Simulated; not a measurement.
# A breaking trace: O, between Co atomic chains, part 2 of 3

Wanted: the geometry, energy and conductance at each step of a pull.

DFT PBE, plane waves, PAW; relaxation of a junction, electrodes held but for their tips (the session's first sound run).

So far. Step 6 (Relaxation of the scattering region, displacement 0.6 Å): The largest force component on a free atom ends at 0.018 eV/Å, under the limit of 0.07. The apex atoms end 3.55 Å apart, and their nearest bridge atoms lie at 1.77 Å (Co–O) and 1.77 Å (Co–O). Step 7 (Transmission, displacement 0.6 Å): The transmission at the computed energy nearest the Fermi level is 0.265 and 0.518 for spin up and down, with 1 spin-up and 4 spin-down channels open in the lead.

In doubt: warnings of the run leave room for a lower electronic state, so energies may not be the lowest and differences between runs may mislead.

### Step 8. Relaxation of the scattering region, displacement 0.9 Å

This step: DFT PBE, plane waves, PAW; relaxation of a junction, electrodes held but for their tips.

The electrodes are moved to a displacement of 0.9 Å, starting from the last relaxed geometry, with the added length put in thirds behind each tip atom and into one gap between the tips; the free atoms then relax.

The cell differs from the one that the last finished run ended in (c 27.898 → 28.198 Å).

File input.yaml:

```yaml
crystal:
  lattice:
    - [7.0, 0.0, 0.0]
    - [0.0, 7.0, 0.0]
    - [0.0, 0.0, 28.198]
  atoms:
    - { symbol: Co, position: [0.5, 0.5, 0.0], spin: 2.04 }
    - { symbol: Co, position: [0.5, 0.5, 0.076246542], spin: 2.02 }
    - { symbol: Co, position: [0.5, 0.5, 0.152493085], spin: 2.07 }
    - { symbol: Co, position: [0.5, 0.5, 0.228739627], spin: 2.06 }
    - { symbol: Co, position: [0.5, 0.5, 0.317611938], spin: 2.11 }
    - { symbol: Co, position: [0.5, 0.5, 0.397272392], spin: 2.07 }
    - { symbol: O, position: [0.5, 0.5, 0.460136692], spin: 0.28 }
    - { symbol: Co, position: [0.5, 0.5, 0.526557178], spin: 2.07 }
    - { symbol: Co, position: [0.5, 0.5, 0.606180598], spin: 2.11 }
    - { symbol: Co, position: [0.5, 0.5, 0.69501383], spin: 2.06 }
    - { symbol: Co, position: [0.5, 0.5, 0.771260374], spin: 2.07 }
    - { symbol: Co, position: [0.5, 0.5, 0.847506915], spin: 2.02 }
    - { symbol: Co, position: [0.5, 0.5, 0.923753458], spin: 2.04 }
magnetization:
  spin_polarized: true
kpoints:
  mp_grid: { grid: [1, 1, 1] }
scf:
  occupations: { method: fermi_dirac, width: 0.1 }
hamiltonian:
  xc: pbe
relax:
  constraints: [{ sites: [0, 1, 2, 3, 9, 10, 11, 12] }]
  f_tol: 0.07
  max_steps: 30
basis:
  ecutwfc: "340 eV"
```

Command:

```sh
$ dft run input.yaml --threads 8 --pin off --max-ram 16384MiB --backend cpu --events-out ev --progress --plain --runs-dir out
```

The job ended after 22 s (8 threads of Arm Neoverse V2, shared host; peak memory 1.3 GiB).

Step by step:

```csv
step,energy less that of the first step (eV),largest force component (eV/Å)
1,0.0000,0.8709
2,-0.0419,0.7258
3,-0.0811,0.3895
4,-0.0858,0.0030
5,-0.0858,0.0032
```

The run keeps the 8 symmetry operations that it works with, so distortions that break them were not tested.

The atoms that moved most (Å):

```
atom     dx     dy      dz  length
 Co9  0.000  0.000  -0.108   0.108
 Co5  0.000  0.000   0.104   0.104
 Co8  0.000  0.000  -0.048   0.048
  O7  0.000  0.000   0.047   0.047
 Co6  0.000  0.000   0.043   0.043
```

The largest force component on a free atom ends at 0.003 eV/Å, under the limit of 0.07. The apex atoms end 3.56 Å apart, and their nearest bridge atoms lie at 1.78 Å (Co–O) and 1.78 Å (Co–O).

### Step 9. The open system, displacement 0.9 Å

This step: DFT PBE, plane waves, PAW; transmission of a junction between electrodes.

File input.yaml:

```yaml
crystal:
  lattice:
    - [7.0, 0.0, 0.0]
    - [0.0, 7.0, 0.0]
    - [0.0, 0.0, 28.198]
  atoms:
    - { symbol: Co, position: [0.5, 0.5, 0.0], spin: 2.04 }
    - { symbol: Co, position: [0.5, 0.5, 0.076246542], spin: 2.02 }
    - { symbol: Co, position: [0.5, 0.5, 0.152493085], spin: 2.07 }
    - { symbol: Co, position: [0.5, 0.5, 0.228739627], spin: 2.06 }
    - { symbol: Co, position: [0.5, 0.5, 0.3213166665], spin: 2.13 }
    - { symbol: Co, position: [0.5, 0.5, 0.3987798642], spin: 2.08 }
    - { symbol: O, position: [0.5, 0.5, 0.4618153464], spin: 0.28 }
    - { symbol: Co, position: [0.5, 0.5, 0.5248573876], spin: 2.08 }
    - { symbol: Co, position: [0.5, 0.5, 0.602341156], spin: 2.13 }
    - { symbol: Co, position: [0.5, 0.5, 0.69501383], spin: 2.06 }
    - { symbol: Co, position: [0.5, 0.5, 0.771260374], spin: 2.07 }
    - { symbol: Co, position: [0.5, 0.5, 0.847506915], spin: 2.02 }
    - { symbol: Co, position: [0.5, 0.5, 0.923753458], spin: 2.04 }
magnetization:
  spin_polarized: true
kpoints:
  mp_grid: { grid: [1, 1, 4] }
scf:
  occupations: { method: fermi_dirac, width: 0.05 }
hamiltonian:
  xc: pbe
output:
  transmission:
    leads: [[12, 0]]
    e_range: [-0.5, 0.5]
    de: 0.05
    kmesh: [1, 1]
    reduced_basis: true
  write_potential: true
  write_density: true
  volumetric_format: npy
basis:
  ecutwfc: "340 eV"
```

The job ended after 8.8 min (8 threads; peak memory 3.8 GiB).

The transmission by energy, zero at the Fermi level:

```csv
energy (eV),spin up,spin down
-0.500,0.318,0.693
-0.450,0.303,1.01
-0.400,0.290,0.854
-0.350,0.280,0.381
-0.300,0.271,0.284
-0.250,0.263,0.259
-0.200,0.256,0.256
-0.150,0.251,0.263
-0.100,0.246,0.277
-0.050,0.241,0.299
0.000,0.237,0.330
0.050,0.233,0.373
0.100,0.230,0.434
0.150,0.227,0.525
0.200,0.224,0.662
0.250,0.221,0.878
0.300,0.219,1.22
0.350,0.216,1.73
0.400,0.214,2.31
0.450,0.212,2.63
0.500,0.209,2.59
```

The transmission at the computed energy nearest the Fermi level is 0.237 and 0.330 for spin up and down, with 1 spin-up and 4 spin-down channels open in the lead. The lead's Hamiltonian steps by 44.8 meV, which the program calls too much for a lead.

### Step 10. Relaxation of the scattering region, displacement 1.2 Å

This step: DFT PBE, plane waves, PAW; relaxation of a junction, electrodes held but for their tips.

The electrodes are moved to a displacement of 1.2 Å, starting from the last relaxed geometry, with the added length put in thirds behind each tip atom and into one gap between the tips; the free atoms then relax.

The cell differs from the one that the last finished run ended in (c 28.198 → 28.498 Å).

File input.yaml:

```yaml
crystal:
  lattice:
    - [7.0, 0.0, 0.0]
    - [0.0, 7.0, 0.0]
    - [0.0, 0.0, 28.498]
  atoms:
    - { symbol: Co, position: [0.5, 0.5, 0.0], spin: 2.04 }
    - { symbol: Co, position: [0.5, 0.5, 0.07544389], spin: 2.01 }
    - { symbol: Co, position: [0.5, 0.5, 0.150887782], spin: 2.07 }
    - { symbol: Co, position: [0.5, 0.5, 0.226331672], spin: 2.07 }
    - { symbol: Co, position: [0.5, 0.5, 0.317934148], spin: 2.13 }
    - { symbol: Co, position: [0.5, 0.5, 0.398090905], spin: 2.08 }
    - { symbol: O, position: [0.5, 0.5, 0.460462809], spin: 0.28 }
    - { symbol: Co, position: [0.5, 0.5, 0.526350222], spin: 2.08 }
    - { symbol: Co, position: [0.5, 0.5, 0.606527332], spin: 2.13 }
    - { symbol: Co, position: [0.5, 0.5, 0.698224436], spin: 2.07 }
    - { symbol: Co, position: [0.5, 0.5, 0.773668329], spin: 2.07 }
    - { symbol: Co, position: [0.5, 0.5, 0.849112218], spin: 2.01 }
    - { symbol: Co, position: [0.5, 0.5, 0.92455611], spin: 2.04 }
magnetization:
  spin_polarized: true
kpoints:
  mp_grid: { grid: [1, 1, 1] }
scf:
  occupations: { method: fermi_dirac, width: 0.1 }
hamiltonian:
  xc: pbe
relax:
  constraints: [{ sites: [0, 1, 2, 3, 9, 10, 11, 12] }]
  f_tol: 0.07
  max_steps: 30
basis:
  ecutwfc: "340 eV"
```

The job ended after 26 s (8 threads; peak memory 1.3 GiB).

The largest force component on a free atom ends at 0.009 eV/Å, under the limit of 0.07. The apex atoms end 3.56 Å apart, and their nearest bridge atoms lie at 1.78 Å (Co–O) and 1.78 Å (Co–O).

### Step 11. Transmission, displacement 1.2 Å

This step: DFT PBE, plane waves, PAW; transmission of a junction between electrodes.

File input.yaml:

```yaml
crystal:
  lattice:
    - [7.0, 0.0, 0.0]
    - [0.0, 7.0, 0.0]
    - [0.0, 0.0, 28.498]
  atoms:
    - { symbol: Co, position: [0.5, 0.5, 0.0], spin: 2.04 }
    - { symbol: Co, position: [0.5, 0.5, 0.07544389], spin: 2.01 }
    - { symbol: Co, position: [0.5, 0.5, 0.150887782], spin: 2.07 }
    - { symbol: Co, position: [0.5, 0.5, 0.226331672], spin: 2.07 }
    - { symbol: Co, position: [0.5, 0.5, 0.3228313986], spin: 2.13 }
    - { symbol: Co, position: [0.5, 0.5, 0.3992620805], spin: 2.09 }
    - { symbol: O, position: [0.5, 0.5, 0.4617548306], spin: 0.28 }
    - { symbol: Co, position: [0.5, 0.5, 0.5242728797], spin: 2.09 }
    - { symbol: Co, position: [0.5, 0.5, 0.6006777141], spin: 2.13 }
    - { symbol: Co, position: [0.5, 0.5, 0.698224436], spin: 2.07 }
    - { symbol: Co, position: [0.5, 0.5, 0.773668329], spin: 2.07 }
    - { symbol: Co, position: [0.5, 0.5, 0.849112218], spin: 2.01 }
    - { symbol: Co, position: [0.5, 0.5, 0.92455611], spin: 2.04 }
magnetization:
  spin_polarized: true
kpoints:
  mp_grid: { grid: [1, 1, 4] }
scf:
  occupations: { method: fermi_dirac, width: 0.05 }
hamiltonian:
  xc: pbe
output:
  transmission:
    leads: [[12, 0]]
    e_range: [-0.5, 0.5]
    de: 0.05
    kmesh: [1, 1]
    reduced_basis: true
  write_potential: true
  write_density: true
  volumetric_format: npy
basis:
  ecutwfc: "340 eV"
```

Run time: 10 min. Hardware: 8 threads; peak memory 3.7 GiB.

The transmission at the computed energy nearest the Fermi level is 0.196 and 0.133 for spin up and down, with 1 spin-up and 4 spin-down channels open in the lead. The lead's Hamiltonian steps by 47.6 meV, which the program calls too much for a lead.

### Step 12. Relaxing the junction, displacement 1.6 Å

This step: DFT PBE, plane waves, PAW; relaxation of a junction, electrodes held but for their tips.

The electrodes are moved to a displacement of 1.6 Å, starting from the last relaxed geometry, with the added length put in thirds behind each tip atom and into one gap between the tips; the free atoms then relax.

The cell differs from the one that the last finished run ended in (c 28.498 → 28.898 Å).

File input.yaml:

```yaml
crystal:
  lattice:
    - [7.0, 0.0, 0.0]
    - [0.0, 7.0, 0.0]
    - [0.0, 0.0, 28.898]
  atoms:
    - { symbol: Co, position: [0.5, 0.5, 0.0], spin: 2.04 }
    - { symbol: Co, position: [0.5, 0.5, 0.074399612], spin: 2.01 }
    - { symbol: Co, position: [0.5, 0.5, 0.148799225], spin: 2.08 }
    - { symbol: Co, position: [0.5, 0.5, 0.223198837], spin: 2.08 }
    - { symbol: Co, position: [0.5, 0.5, 0.318362835], spin: 2.13 }
    - { symbol: Co, position: [0.5, 0.5, 0.398349509], spin: 2.09 }
    - { symbol: O, position: [0.5, 0.5, 0.459977247], spin: 0.28 }
    - { symbol: Co, position: [0.5, 0.5, 0.526243864], spin: 2.09 }
    - { symbol: Co, position: [0.5, 0.5, 0.606205049], spin: 2.13 }
    - { symbol: Co, position: [0.5, 0.5, 0.702401549], spin: 2.08 }
    - { symbol: Co, position: [0.5, 0.5, 0.776801164], spin: 2.08 }
    - { symbol: Co, position: [0.5, 0.5, 0.851200775], spin: 2.01 }
    - { symbol: Co, position: [0.5, 0.5, 0.925600388], spin: 2.04 }
magnetization:
  spin_polarized: true
kpoints:
  mp_grid: { grid: [1, 1, 1] }
scf:
  occupations: { method: fermi_dirac, width: 0.1 }
hamiltonian:
  xc: pbe
relax:
  constraints: [{ sites: [0, 1, 2, 3, 9, 10, 11, 12] }]
  f_tol: 0.07
  max_steps: 30
basis:
  ecutwfc: "340 eV"
```

It took 29 s on 8 threads; peak memory 1.4 GiB.

The largest force component on a free atom ends at 0.042 eV/Å, under the limit of 0.07. The apex atoms end 3.57 Å apart, and their nearest bridge atoms lie at 1.78 Å (Co–O) and 1.78 Å (Co–O).

### Step 13. The open system, displacement 1.6 Å

This step: DFT PBE, plane waves, PAW; transmission of a junction between electrodes.

File input.yaml:

```yaml
crystal:
  lattice:
    - [7.0, 0.0, 0.0]
    - [0.0, 7.0, 0.0]
    - [0.0, 0.0, 28.898]
  atoms:
    - { symbol: Co, position: [0.5, 0.5, 0.0], spin: 2.04 }
    - { symbol: Co, position: [0.5, 0.5, 0.074399612], spin: 2.01 }
    - { symbol: Co, position: [0.5, 0.5, 0.148799225], spin: 2.08 }
    - { symbol: Co, position: [0.5, 0.5, 0.223198837], spin: 2.08 }
    - { symbol: Co, position: [0.5, 0.5, 0.3265134962], spin: 2.13 }
    - { symbol: Co, position: [0.5, 0.5, 0.3999847092], spin: 2.1 }
    - { symbol: O, position: [0.5, 0.5, 0.4616994948], spin: 0.27 }
    - { symbol: Co, position: [0.5, 0.5, 0.5233822952], spin: 2.1 }
    - { symbol: Co, position: [0.5, 0.5, 0.5983311592], spin: 2.14 }
    - { symbol: Co, position: [0.5, 0.5, 0.702401549], spin: 2.08 }
    - { symbol: Co, position: [0.5, 0.5, 0.776801164], spin: 2.08 }
    - { symbol: Co, position: [0.5, 0.5, 0.851200775], spin: 2.01 }
    - { symbol: Co, position: [0.5, 0.5, 0.925600388], spin: 2.04 }
magnetization:
  spin_polarized: true
kpoints:
  mp_grid: { grid: [1, 1, 4] }
scf:
  occupations: { method: fermi_dirac, width: 0.05 }
hamiltonian:
  xc: pbe
output:
  transmission:
    leads: [[12, 0]]
    e_range: [-0.5, 0.5]
    de: 0.05
    kmesh: [1, 1]
    reduced_basis: true
  write_potential: true
  write_density: true
  volumetric_format: npy
basis:
  ecutwfc: "340 eV"
```

It took 13 min on 8 threads; peak memory 3.8 GiB; 1.7 h of CPU time.

The transmission by energy, zero at the Fermi level:

```
energy (eV)  spin up  spin down
     -0.500    0.198      0.526
     -0.450    0.182     0.0649
     -0.400    0.170     0.0305
     -0.350    0.161     0.0286
     -0.300    0.154     0.0293
     -0.250    0.148     0.0305
     -0.200    0.143     0.0317
     -0.150    0.139     0.0330
     -0.100    0.137     0.0345
     -0.050    0.135     0.0361
      0.000    0.133     0.0383
      0.050    0.132     0.0411
      0.100    0.132     0.0452
      0.150    0.132     0.0515
      0.200    0.132     0.0622
      0.250    0.133     0.0822
      0.300    0.134      0.126
      0.350    0.135      0.243
      0.400    0.136      0.688
      0.450    0.138       2.14
      0.500    0.140       1.80
```

The transmission at the computed energy nearest the Fermi level is 0.133 and 0.0383 for spin up and down, with 1 spin-up and 4 spin-down channels open in the lead. The lead's Hamiltonian steps by 50.3 meV, which the program calls too much for a lead.

### Step 14. Relaxation of the scattering region, displacement 2.1 Å

This step: DFT PBE, plane waves, PAW; relaxation of a junction, electrodes held but for their tips.

The electrodes are moved to a displacement of 2.1 Å, starting from the last relaxed geometry, with the added length put in thirds behind each tip atom and into one gap between the tips; the free atoms then relax.

The cell differs from the one that the last finished run ended in (c 28.898 → 29.398 Å).

File input.yaml:

```yaml
crystal:
  lattice:
    - [7.0, 0.0, 0.0]
    - [0.0, 7.0, 0.0]
    - [0.0, 0.0, 29.398]
  atoms:
    - { symbol: Co, position: [0.5, 0.5, 0.0], spin: 2.04 }
    - { symbol: Co, position: [0.5, 0.5, 0.073134226], spin: 2.0 }
    - { symbol: Co, position: [0.5, 0.5, 0.146268454], spin: 2.08 }
    - { symbol: Co, position: [0.5, 0.5, 0.21940268], spin: 2.09 }
    - { symbol: Co, position: [0.5, 0.5, 0.320960168], spin: 2.13 }
    - { symbol: Co, position: [0.5, 0.5, 0.398851105], spin: 2.1 }
    - { symbol: O, position: [0.5, 0.5, 0.459516248], spin: 0.27 }
    - { symbol: Co, position: [0.5, 0.5, 0.52581927], spin: 2.1 }
    - { symbol: Co, position: [0.5, 0.5, 0.605162727], spin: 2.14 }
    - { symbol: Co, position: [0.5, 0.5, 0.707463091], spin: 2.09 }
    - { symbol: Co, position: [0.5, 0.5, 0.780597321], spin: 2.08 }
    - { symbol: Co, position: [0.5, 0.5, 0.853731546], spin: 2.01 }
    - { symbol: Co, position: [0.5, 0.5, 0.926865774], spin: 2.04 }
magnetization:
  spin_polarized: true
kpoints:
  mp_grid: { grid: [1, 1, 1] }
scf:
  occupations: { method: fermi_dirac, width: 0.1 }
hamiltonian:
  xc: pbe
relax:
  constraints: [{ sites: [0, 1, 2, 3, 9, 10, 11, 12] }]
  f_tol: 0.07
  max_steps: 30
basis:
  ecutwfc: "340 eV"
```

Run time: 54 s. Hardware: 8 threads; peak memory 1.3 GiB; 6.3 min of CPU time.

The largest force component on a free atom ends at 0.040 eV/Å, under the limit of 0.07. The apex atoms end 3.54 Å apart, and their nearest bridge atoms lie at 1.76 Å (Co–O) and 1.77 Å (Co–O).

### Step 15. The series together

Times are for 8 threads of Arm Neoverse V2, shared host. The runs compared:

```
no.  displacement (Å)  energy at zero smearing less the lowest (eV)  time  memory (GiB)
  1                 0                                      0.005812  20 s           1.2
  2               0.3                                             0  13 s           1.3
  3               0.6                                      0.001733  20 s           1.3
  4               0.9                                        0.2740  22 s           1.3
  5               1.2                                        0.4446  26 s           1.3
  6               1.6                                        0.5639  29 s           1.4
  7               2.1                                        0.6828  54 s           1.3
```

(Continued in part 3 of 3.)

[Logs are printed without paths, hosts, clocks, repeated set-up lines and the standing remarks that a program may print on its own settings, such as how far it seeks lower states.]

[Hosts, paths, dates, database ids (printed as entryN), source tags and the programs' standing remarks are cut or masked in the printed files.]
